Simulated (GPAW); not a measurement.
## 1T-SrCl2 monolayer: dipole along the normal against field, fitted and tested on a withheld row

System: 1T-SrCl2 monolayer, 2 Cl and 1 Sr in the cell. Cell as run: a = 4.454, b = 4.454, c = 16.799 Å, angles 90.0, 90.0, 120.0°, 3 atoms. From the study “1T-SrCl2 monolayer in an electric field”.

Method: GPAW, PAW setups; layer in a repeated cell with vacuum, relaxation of atoms and in-plane cell; induced dipole against applied field (GPAW 26.7.0). Settings shared by all rows: cutoff 400 eV. The levels nearest the Fermi level on the mesh lie 5.77 eV apart, so the slab is gapped there: the smearing puts the Fermi level inside the gap, and from either face the ionisation energy is the work function plus 2.5 eV. Both are Kohn-Sham levels on the mesh, and semilocal gaps are too small, so the affinity tends to come out too large and the ionisation energy too small. The layer's cell and atoms come from the relaxation; spin-orbit coupling and temperature are left out.

The table, with one value held back:

```csv
field (V/Å),dipole along the normal (e·Å)
-0.2,?
-0.1,-0.0325
-0.05,-0.0162
0,-0.0002
0.05,0.0162
0.1,0.0325
0.2,0.0650
0.3,0.0975
```

Fit the rows given and predict the dipole along the normal at field = -0.2 V/Å.

**Law.** In a weak field the induced dipole is proportional to the field, so the points should lie on a straight line whose intercept is the permanent dipole. In symbols, p = c0 + c1 F, with dipole along the normal in e·Å.

**Fit.** Least squares on 7 rows: the means are 0.0714286 for F and 0.0231857 for the value; the sums about the means are Sxx = 0.119286 and Sxy = 0.0387771. So c1 = Sxy/Sxx = 0.325078 and c0 = 0.0231857 − c1 × 0.0714286 = -3.4132e-5.

```
field (V/Å)  computed       fit  computed − fit
       -0.1   -0.0325  -0.03254         0.00004
      -0.05   -0.0162  -0.01629         0.00009
          0   -0.0002  -0.00003        -0.00017
       0.05    0.0162   0.01622        -0.00002
        0.1    0.0325   0.03247         0.00003
        0.2    0.0650   0.06498         0.00002
        0.3    0.0975   0.09749         0.00001
```

The slope, 0.325 e Å²/V, is the response of the cell; times 14.40 eV Å it is a polarisability volume α of 4.68 Å³. Over the cell's area of 17.18 Å², 4πα/A = 3.42 Å, which in a slab model is d (1 − 1/ε).

**Prediction.** At field = -0.2 V/Å the law predicts -0.06505 e·Å. The computed value is -0.0650 e·Å, within one unit of its last digit of the prediction. The row lies beyond the fitted rows, so this is an extrapolation. The miss is of the size of the rounding of the printed values.

Wall times in the study that this comes from, which may hold more runs than are used here (GPAW, whole script, PBE, SrCl2, 3 atoms, k-mesh 9×9, cutoff 400 eV): 8 runs, 23 to 70 s each, on 1 thread of Arm Neoverse V1, shared host.

[Logs are printed without paths, hosts, clocks, repeated set-up lines and the standing remarks that a program may print on its own settings, such as how far it seeks lower states.]

[Hosts, paths, dates, database ids (printed as entryN), source tags and the programs' standing remarks are cut or masked in the printed files.]
